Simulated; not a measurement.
# The MoGe2N4 monolayer under a gate

Wanted: Fermi level and gate voltage of the MoGe2N4 monolayer as it is charged.

Method: plane-wave DFT, PBE-D3(BJ), built-in PAW.

## 1. Set-up

The cell holds 7 atoms: 4 N, 2 Ge and 1 Mo. Its edges and angles: a = 3.020 Å, b = 3.020 Å, c = 45.209 Å, α = 90.0°, β = 90.0°, γ = 120.0°. Vacuum lies along c.

Structure file:

```cif
data_structure
_symmetry_space_group_name_H-M 'P 1'
_symmetry_Int_Tables_number 1
_cell_length_a 3.0200
_cell_length_b 3.0200
_cell_length_c 45.2091
_cell_angle_alpha 90.000
_cell_angle_beta 90.000
_cell_angle_gamma 120.000
_cell_volume 357.08
loop_
_atom_site_label
_atom_site_type_symbol
_atom_site_fract_x
_atom_site_fract_y
_atom_site_fract_z
_atom_site_occupancy
N1 N 0.00000 0.00000 0.42138 1
Ge2 Ge 0.33333 0.66667 0.43438 1
N3 N 0.33333 0.66667 0.47508 1
Mo4 Mo 0.00000 0.00000 0.50000 1
N5 N 0.33333 0.66667 0.52492 1
Ge6 Ge 0.33333 0.66667 0.56562 1
N7 N 0.00000 0.00000 0.57862 1
```

## 2. Relaxing the slab

The starting cell is a guess, so the in-plane lattice and the atoms are relaxed first, with the slab cut off from its images along the normal.

input.yaml reads:

```yaml
crystal:
  lattice:
    - [3.02, 0.0, 0.0]
    - [-1.51, 2.6153967194, 0.0]
    - [0.0, 0.0, 45.209096681]
  atoms:
    - { symbol: "N", position: [0.0, 0.0, 0.4213753735] }
    - { symbol: Ge, position: [0.3333333333, 0.6666666667, 0.4343763881] }
    - { symbol: "N", position: [0.3333333333, 0.6666666667, 0.4750761617] }
    - { symbol: Mo, position: [0.0, 0.0, 0.5] }
    - { symbol: "N", position: [0.3333333333, 0.6666666667, 0.5249238383] }
    - { symbol: Ge, position: [0.3333333333, 0.6666666667, 0.5656236119] }
    - { symbol: "N", position: [0.0, 0.0, 0.5786246265] }
  periodic: [true, true, false]
kpoints:
  mp_grid: { grid: [12, 12, 1] }
hamiltonian:
  xc: pbe
  dispersion: d3bj
scf:
  occupations: { method: fermi_dirac, width: 0.05 }
  convergence: { dr2_threshold: 1.0e-09 }
relax:
  f_tol: 0.004
  max_steps: 90
  cell: {}
output:
  write_potential: true
  write_density: true
  volumetric_format: npy
```

Command:

```console
$ dft run input.yaml --threads 4 --pin off --max-ram 16384MiB --backend cpu --events-out ev --progress --plain --runs-dir out
```

Numbers of over 12 decimals in the logs are rounded to 6 here.

Log:

```text
Warning: relax.cell: scf.convergence.dr2_threshold = 1e-9 eV is looser than the 2.39135404493e-10 eV advised for a relaxation that steers and ends on the stress (1e-10 eV for each atom of the cell: 7, times the square of relax.cell.stress_2d_tol = 0.05 N/m over 17.1 Å (the atoms' height at the walk's start and 5 Å past either face), 2.922e-2 GPa, over a crystal's default 0.05). What an SCF threshold leaves in a stress goes as its square root, and in the free energy as the threshold itself, and one threshold admits the most on a small cell: [figures from the program's tests cut] Set scf.convergence.dr2_threshold to 2.39135404493e-10 eV or tighter. [rest of the remark cut]
Engine: dft, aarch64-unknown-linux-gnu
Pseudopotentials: kind: paw
Pseudopotential: N, paw, valence charge 5, recommended cutoff 420 eV (normal), N.paw
Pseudopotential: Ge, paw, valence charge 14, recommended cutoff 420 eV (normal), Ge.paw
Pseudopotential: Mo, paw, valence charge 14, recommended cutoff 420 eV (normal), Mo.paw
Functional definition: PBE
  parameter kappa = 0.804
  parameter beta = 0.066725
  exchange = pbe_x(kappa = kappa, mu = beta*pi^2/3)
  correlation = pbe_c(beta = beta)
Crystal: 7 atoms, lattice volume = 357.084 Å³
Basis set: ecut = 420 eV, 6859 PW (Γ), exchange–correlation on 48×48×640 points (8 copies of the dense FFT grid, shifted against one another)
Bands: 38, of which v1, the nominal top of the filled ones, is band 31 counted from 1 (30 counted from 0)
Symmetry: 12 space group operations
Space group: P-6m2 (ITA 187), of the structure as read, at distance tolerance 7.1e-5 Å
k-points: 19 of 144 (time reversal used)
Non-local potential: N, projectors of the file, l = 0: 2, l = 1: 2, l = 2: 1
Non-local potential: Ge, projectors of the file, l = 0: 2, l = 1: 2, l = 2: 3, l = 3: 1
Non-local potential: Mo, projectors of the file, l = 0: 3, l = 1: 2, l = 2: 2, l = 3: 1
PAW form: soft (Blöchl's): semilocal exchange-correlation on the pseudo side does not see the compensation charge
PAW one-centre angular grid: N, 110 points (default); XC on 64 Gauss nodes
PAW one-centre angular grid: Ge, 590 points (default); XC on 64 Gauss nodes
PAW one-centre angular grid: Mo, 590 points (default); XC on 64 Gauss nodes
Initial density: superposition of atomic densities (neutral atoms: chi_scale 0, normalization atom), corrected by the library's trained network
Initial wavefunctions: pseudopotential atomic-orbital guess
Functional: x = pbe(κ = 0.804, μ = 0.219515), c = pbe(β = 0.066725)
SCF iter   1: F=—  HF=-15084.774214 eV  |F-HF|=—  |Δ(HF+E_count)|=         —  Δρ=3.19e-3  dr2=3.76e-2  ethr=1.77e-3  ⟨swp⟩=13.0  Hψ=4846  notcnv=0  defer=3
preconditioner: auto → Resta (q_TF=auto, 2.038 Å⁻¹)  ε∞=1.6  [insulator: Δε(μ)=0.577 eV  Ē_g=17.966 eV  σ=0.050 eV  W_gap=0.99  n_scr=28 (ndim 8)  ℏωp=14.4 eV  f_vac=0.772  D(μ)=0.01/eV (n_scr^D=0)  ε∞_Penn≈1.6  vacuum switching on, ρ_ref=2.3e-2 e/Å³]
SCF iter   2: F=—  HF=-15084.779212 eV  |F-HF|=—  |Δ(HF+E_count)|=   5.00e-3  Δρ=2.33e-3  dr2=2.99e-2  ethr=6.07e-5  ⟨swp⟩=3.9  Hψ=2167  notcnv=0  defer=31
SCF iter   3: F=—  HF=-15084.775260 eV  |F-HF|=—  |Δ(HF+E_count)|=   3.95e-3  Δρ=1.17e-3  dr2=1.91e-3  ethr=4.82e-5  ⟨swp⟩=2.9  Hψ=1221  notcnv=0  defer=31
SCF iter   4: F=—  HF=-15084.776711 eV  |F-HF|=—  |Δ(HF+E_count)|=   1.45e-3  Δρ=3.51e-4  dr2=1.77e-4  ethr=3.08e-6  ⟨swp⟩=3.8  Hψ=1747  notcnv=0  defer=31
SCF iter   5: F=—  HF=-15084.776865 eV  |F-HF|=—  |Δ(HF+E_count)|=   1.54e-4  Δρ=1.17e-4  dr2=4.43e-5  ethr=2.86e-7  ⟨swp⟩=3.5  Hψ=1747  notcnv=0  defer=31
SCF iter   6: F=—  HF=-15084.776916 eV  |F-HF|=—  |Δ(HF+E_count)|=   5.07e-5  Δρ=4.04e-5  dr2=4.66e-6  ethr=7.15e-8  ⟨swp⟩=3.0  Hψ=1287  notcnv=0  defer=31
SCF iter   7: F=—  HF=-15084.776991 eV  |F-HF|=—  |Δ(HF+E_count)|=   7.57e-5  Δρ=1.56e-5  dr2=4.02e-7  ethr=7.51e-9  ⟨swp⟩=3.3  Hψ=1488  notcnv=0  defer=31
SCF iter   8: F=—  HF=-15084.776992 eV  |F-HF|=—  |Δ(HF+E_count)|=   4.03e-7  Δρ=4.15e-6  dr2=3.03e-8  ethr=6.48e-10  ⟨swp⟩=3.8  Hψ=1620  notcnv=0  defer=31
SCF iter   9: F=—  HF=-15084.776992 eV  |F-HF|=—  |Δ(HF+E_count)|=   6.02e-8  Δρ=1.10e-6  dr2=1.97e-9  ethr=4.89e-11  ⟨swp⟩=3.6  Hψ=1690  notcnv=0  defer=31
SCF iter  10: F=-15084.776992 eV  HF=-15084.776992 eV  |F-HF|=1.04e-10  |Δ(HF+E_count)|=   1.23e-8  Δρ=2.69e-7  dr2=1.17e-10  ethr=1.61e-12  ⟨swp⟩=13.1  Hψ=6029  notcnv=0
SCF 1 converged in 10 iterations: F = -15084.776992 eV  dr2 = 1.17e-10
  greatest PAW one-centre occupation: 0.999 electrons in one spin orbital (limit 2), on the Ge atom at site 5 (counted from 0), in its partial waves of l = 2
relax step   1: F+E_penalty+E_count = -15084.77699174 eV  Δ(F+E_penalty+E_count) = +0.000e0 eV  max|allowed force component| = 1.458e0 eV/Å  Δτ_max = 0.0000 Å  P = +0.391 N/m  Ω = 357.084 Å³  fix = [c, alpha, beta]  reactions: c +0.000 N/m  (10 SCF iters, accepted)
Crystal: 7 atoms, lattice volume = 348.067 Å³
Basis set: ecut = 420 eV, 6631 PW (Γ), exchange–correlation on 48×48×640 points (8 copies of the dense FFT grid, shifted against one another)
Initial density: handed on by an earlier stage of this run
Initial wavefunctions: those handed on with the density
iter 1 solved again at ethr=7.91e-4 eV; its pass at ethr=3.10e-3 eV (dr2=4.90e-1 eV) is discarded
SCF iter   1: F=—  HF=-15085.136781 eV  |F-HF|=—  |Δ(HF+E_count)|=         —  Δρ=1.57e-2  dr2=4.92e-1  ethr=7.91e-4  ⟨swp⟩=2.3  Hψ=5593  notcnv=0
preconditioner: auto → Resta (q_TF=auto, 2.047 Å⁻¹)  ε∞=1.7  [insulator: Δε(μ)=1.566 eV  Ē_g=17.820 eV  σ=0.050 eV  W_gap=1.00  n_scr=28 (ndim 8)  ℏωp=14.6 eV  f_vac=0.762  D(μ)=0.00/eV (n_scr^D=0)  ε∞_Penn≈1.7  vacuum switching on, ρ_ref=2.3e-2 e/Å³]
SCF iter   2: F=—  HF=-15085.043466 eV  |F-HF|=—  |Δ(HF+E_count)|=   9.33e-2  Δρ=7.60e-3  dr2=1.58e-1  ethr=7.91e-4  ⟨swp⟩=3.9  Hψ=1513  notcnv=0  defer=3
SCF iter   3: F=—  HF=-15085.053305 eV  |F-HF|=—  |Δ(HF+E_count)|=   9.84e-3  Δρ=5.97e-3  dr2=2.16e-1  ethr=2.54e-4  ⟨swp⟩=4.8  Hψ=1618  notcnv=0  defer=34
SCF iter   4: F=—  HF=-15085.023589 eV  |F-HF|=—  |Δ(HF+E_count)|=   2.97e-2  Δρ=1.32e-3  dr2=2.32e-3  ethr=2.54e-4  ⟨swp⟩=3.8  Hψ=1255  notcnv=0  defer=34
SCF iter   5: F=—  HF=-15085.024349 eV  |F-HF|=—  |Δ(HF+E_count)|=   7.60e-4  Δρ=3.07e-4  dr2=2.09e-4  ethr=3.75e-6  ⟨swp⟩=3.3  Hψ=1699  notcnv=0  defer=34
SCF iter   6: F=—  HF=-15085.024369 eV  |F-HF|=—  |Δ(HF+E_count)|=   2.00e-5  Δρ=1.48e-4  dr2=1.16e-4  ethr=3.37e-7  ⟨swp⟩=3.5  Hψ=1644  notcnv=0  defer=34
SCF iter   7: F=—  HF=-15085.024333 eV  |F-HF|=—  |Δ(HF+E_count)|=   3.66e-5  Δρ=5.31e-5  dr2=1.14e-5  ethr=1.87e-7  ⟨swp⟩=3.5  Hψ=1633  notcnv=0  defer=34
[...]
SCF iter  10: F=-15085.048080 eV  HF=-15085.048080 eV  |F-HF|=5.07e-10  |Δ(HF+E_count)|=  2.60e-10  Δρ=1.87e-7  dr2=1.09e-10  ethr=1.61e-12  ⟨swp⟩=12.4  Hψ=6061  notcnv=0
SCF 3 converged in 10 iterations: F = -15085.048080 eV  dr2 = 1.09e-10
relax step   3: F+E_penalty+E_count = -15085.04808006 eV  Δ(F+E_penalty+E_count) = -2.366e-2 eV  max|allowed force component| = 2.703e-1 eV/Å  Δτ_max = 0.0328 Å  P = +0.845 N/m  Ω = 350.876 Å³  energy of the carried Pulay correction = +4.130e-3 eV  fix = [c, alpha, beta]  reactions: c +0.000 N/m  (10 SCF iters, accepted)
[...]
relax step   4: F+E_penalty+E_count = -15085.05032709 eV  Δ(F+E_penalty+E_count) = -2.247e-3 eV  max|allowed force component| = 1.060e-1 eV/Å  Δτ_max = 0.0193 Å  P = +0.049 N/m  Ω = 351.505 Å³  energy of the carried Pulay correction = +3.709e-3 eV  fix = [c, alpha, beta]  reactions: c +0.000 N/m  (10 SCF iters, accepted)
[...]
relax step   5: F+E_penalty+E_count = -15085.05054279 eV  Δ(F+E_penalty+E_count) = -2.157e-4 eV  max|allowed force component| = 2.336e-2 eV/Å  Δτ_max = 0.0092 Å  P = -0.378 N/m  Ω = 352.107 Å³  energy of the carried Pulay correction = +3.306e-3 eV  fix = [c, alpha, beta]  reactions: c -0.000 N/m  (9 SCF iters, accepted)
[...]
relax step   6: F+E_penalty+E_count = -15085.05092649 eV  Δ(F+E_penalty+E_count) = -3.837e-4 eV  max|allowed force component| = 1.114e-3 eV/Å  Δτ_max = 0.0006 Å  P = -0.010 N/m  Ω = 351.713 Å³  energy of the carried Pulay correction = +3.569e-3 eV  fix = [c, alpha, beta]  reactions: c -0.000 N/m  (7 SCF iters, accepted)
[...]
relax step   7: F+E_penalty+E_count = -15085.04765125 eV  Δ(F+E_penalty+E_count) = +3.275e-3 eV  max|allowed force component| = 1.095e-3 eV/Å  Δτ_max = 0.0000 Å  P = -0.084 N/m  Ω = 351.713 Å³  fix = [c, alpha, beta]  reactions: c -0.000 N/m  stress off target by 8.43e-2 N/m on what of the cell is left free  SCF on the basis re-selected at this cell (its energy is not comparable with the rows above)  (6 SCF iters)
[...]
relax step   8: F+E_penalty+E_count = -15085.04772345 eV  Δ(F+E_penalty+E_count) = -7.220e-5 eV  max|allowed force component| = 1.896e-4 eV/Å  Δτ_max = 0.0002 Å  P = +0.000 N/m  Ω = 351.615 Å³  energy of the carried Pulay correction = +6.641e-5 eV  fix = [c, alpha, beta]  reactions: c +0.000 N/m  (6 SCF iters, accepted)
iter 1 solved again at ethr=7.41e-8 eV; its pass at ethr=3.10e-3 eV (dr2=4.59e-5 eV) is discarded
SCF iter   1: F=—  HF=-15085.047513 eV  |F-HF|=—  |Δ(HF+E_count)|=         —  Δρ=1.59e-6  dr2=2.94e-9  ethr=7.41e-8  ⟨swp⟩=7.3  Hψ=9224  notcnv=0
eigensolver tolerance schedule: the retry pair's looser diagonalisation over-reported the residual by 15607.35 of it (diagonalisation noise at 0.60 of the residual, at the tolerance the schedule requests for it); recorded, not acted on — ethr = c·dr2/N_el stays at c = 1.0e-1
SCF iter   2: F=—  HF=-15085.047610 eV  |F-HF|=—  |Δ(HF+E_count)|=   9.67e-5  Δρ=9.30e-7  dr2=6.69e-9  ethr=4.75e-12  ⟨swp⟩=6.9  Hψ=3280  notcnv=0
SCF iter   3: F=-15085.047610 eV  HF=-15085.047610 eV  |F-HF|=4.73e-11  |Δ(HF+E_count)|=  6.33e-10  Δρ=5.92e-7  dr2=4.48e-10  ethr=1.61e-12  ⟨swp⟩=18.1  Hψ=7242  notcnv=0
SCF 9 converged in 3 iterations: F = -15085.047610 eV  dr2 = 4.48e-10
  greatest PAW one-centre occupation: 0.999 electrons in one spin orbital (limit 2), on the Ge atom at site 1 (counted from 0), in its partial waves of l = 2
relax step   9: F+E_penalty+E_count = -15085.04760965 eV  Δ(F+E_penalty+E_count) = +1.138e-4 eV  max|allowed force component| = 1.737e-4 eV/Å  Δτ_max = 0.0000 Å  P = -0.001 N/m  Ω = 351.615 Å³  fix = [c, alpha, beta]  reactions: c -0.000 N/m  stress off target by 1.11e-3 N/m on what of the cell is left free  SCF on the basis re-selected at this cell (its energy is not comparable with the rows above)  (3 SCF iters)
basis re-selected at this cell: Δ(F+E_penalty+E_count) = +1.138e-4 eV, ΔP = -0.001 N/m vs the last step (what re-selecting the basis moved, of the pressure what is left beyond the Pulay correction that the steps carried, after the strain that the cell walked since its last selection, with what the two solves' SCF thresholds leave and, on support functions, any second-order correction that the steps lacked; it is no m [...]
WARN: The output density's exchange-correlation potential varies sharply where the density is thin. Do not read a vacuum level from v_tot or v_xc, or from such a field of the output density. On a cell that repeats whose density bears no net charge and no dipole along the vacuum's axis use v_es (v_loc + v_h of the components); under efield.dipole_correction with no amplitude use v_es + v_field, which holds any externa [...]
SCF converged after 3 iterations
Free energy (F): -15085.047610 eV
Harris-Foulkes:  -15085.047610 eV  (|F-HF|=4.73e-11)
Internal energy: -15085.047609 eV  (E = F + TS)
E sigma→0 (E₀):  -15085.047610 eV
Entropy (-TS):   -0.000000 eV (-0.000 meV/atom)
Fermi energy:    -5.028860 eV
--- Per-component energies (eV) ---
  E_band       = -1439.491860
  E_kinetic    = 1187.305269
  E_local      = -375377.935066  (includes V_loc(G=0)·N_el)
  E_nonlocal   = 1170.743635
  E_hartree    = 186551.200847
  E_xc         = -574.587723
  E_vxc        = -663.729767  (∫ρ·V_xc dr)
  E_paw        = -7757.290705  (= ΣΔE_a)
  E_vpaw       = -858.279113  (= ΣTr[D̂ρ^β])
  E_aug_tail   = 0.001083  (compensation charges beyond the density's cutoff)
  E_ewald      = 179717.224885
  E_disp       = -1.709835  (pairwise vdW)
  E_smearing   = -0.000000  (= −TS)
  E_closure    = 0.000000  (closes the sum)
  Σ components = -15085.047610   (vs F -15085.047610, Δ=0.00e0)
--- Forces (eV/Å), atoms counted from 1 ---
  atom   1  N     -0.00000000    -0.00000000    -0.00003764
  atom   2  Ge     0.00000000     0.00000000     0.00017370
  atom   3  N      0.00000000    -0.00000000    -0.00010561
  atom   4  Mo     0.00000000    -0.00000000     0.00000000
  atom   5  N      0.00000000    -0.00000000     0.00010561
  atom   6  Ge     0.00000000     0.00000000    -0.00017370
  atom   7  N     -0.00000000    -0.00000000     0.00003764
  max |Σ_I F_I| component: 1.30e-15 eV/Å
--- 2D stress c σ (N/m, compression-positive) ---
       -0.001115       0.000000       0.000000
        0.000000      -0.001115       0.000000
        0.000000       0.000000       0.000000
  P = ½ c Tr σ = -0.0011 N/m
--- Band table (eV; the first three rows and the last of 19) ---
  k-point 0: bands = [... 27 lower, -8.1502, -8.1502, -7.5067, -5.7251, -3.4140, -3.3110, -2.8214, -2.8214, ... 3 higher]
  k-point 1: bands = [... 27 lower, -8.3992, -8.2735, -7.3661, -5.6739, -3.5205, -3.3115, -2.8087, -2.6348, ... 3 higher]
  k-point 2: bands = [... 27 lower, -8.6269, -8.5887, -7.4085, -5.9883, -3.5512, -3.2618, -2.9154, -2.1725, ... 3 higher]
  k-point 18: bands = [... 27 lower, -9.3205, -7.9143, -7.3696, -6.2574, -4.4422, -2.4002, -2.1035, -1.6448, ... 3 higher]
  the weakly bound empty levels are not read free of the cell's end (no_gap_told)
--- Relaxed structure (7 steps of the walk, 7 accepted, 2 SCFs on fresh bases) ---
  F+E_penalty+E_count = -15085.04760965 eV   max|allowed force component| = 1.737e-4 eV/Å   (the final SCF, on the basis selected at the relaxed cell)
  cell:  # Å, volume = 351.6148 Å³
    - [2.996783, 0.0, 0.0]
    - [-1.498392, 2.595290, 0.0]
    - [0.0, 0.0, 45.209096681]
  atoms:
    - { symbol: N, position: [1.057355261855499e-17, -5.1357255561990634e-17, 0.417551] }
    - { symbol: Ge, position: [0.333333, 0.666667, 0.431663] }
    - { symbol: N, position: [0.333333, 0.666667, 0.473145] }
    - { symbol: Mo, position: [1.0573552618554987e-17, -5.135725556199064e-17, 0.500000] }
    - { symbol: N, position: [0.333333, 0.666667, 0.526855] }
    - { symbol: Ge, position: [0.333333, 0.666667, 0.568337] }
    - { symbol: N, position: [1.0573552618554987e-17, -5.135725556199064e-17, 0.582449] }
```

Run time: 68 s. Hardware: 4 threads of Arm Neoverse V1, shared host; peak memory 0.8 GiB.

The steps of the relaxation:

```csv
step,energy less that of the first step (eV),largest force component (eV/Å),volume (Å³)
1,0.0000,1.4578,357.08
2,-0.2474,0.7994,348.07
3,-0.2711,0.2703,350.88
4,-0.2733,0.1060,351.51
5,-0.2736,0.0234,352.11
6,-0.2739,0.0011,351.71
7*,-0.2707,0.0011,351.71
8,-0.2707,0.0002,351.61
9*,-0.2706,0.0002,351.61
```

Relaxation steps marked * repeat the geometry before them on a plane-wave basis chosen anew for their cell, so energy and pressure can jump there.

Forces are held to the 12 operations that the run works with; a distortion that breaks them can't arise in this run.

```csv
cell as run,before,after,change
a (Å),3.020,2.997,-0.8 %
b (Å),3.020,2.997,-0.8 %
```

The atoms that moved most (Å, along periodic axes as changes of fractional coordinates times the final cell, across vacuum about the mean position):

```csv
atom,dx,dy,dz,length
N1,0.000,0.000,-0.173,0.173
N7,0.000,0.000,0.173,0.173
Ge2,0.000,0.000,-0.123,0.123
Ge6,0.000,0.000,0.123,0.123
N5,0.000,0.000,0.087,0.087
N3,0.000,0.000,-0.087,0.087
```

Final coordinates:

```xyz
7
Lattice="2.9968 0.0000 0.0000 -1.4984 2.5953 0.0000 0.0000 0.0000 45.2091" Properties=species:S:1:pos:R:3
N     0.0000    0.0000   18.8771
Ge    0.0000    1.7302   19.5151
N     0.0000    1.7302   21.3904
Mo    0.0000    0.0000   22.6045
N     0.0000    1.7302   23.8187
Ge    0.0000    1.7302   25.6940
N     0.0000    0.0000   26.3320
```

The lattice constant a goes from 3.020 to 2.997 Å.

(Part 1 of 3 ends here.)

[Logs are printed without paths, hosts, clocks, repeated set-up lines and the standing remarks that a program may print on its own settings, such as how far it seeks lower states.]

[Hosts, paths, dates, database ids (printed as entryN), source tags and the programs' standing remarks are cut or masked in the printed files.]

[Maps of the electrostatic potential energy from the program leave out the sawtooth potential of an applied field or a dipole correction, so their vacuum need not be flat; planar profiles and work functions include it.]
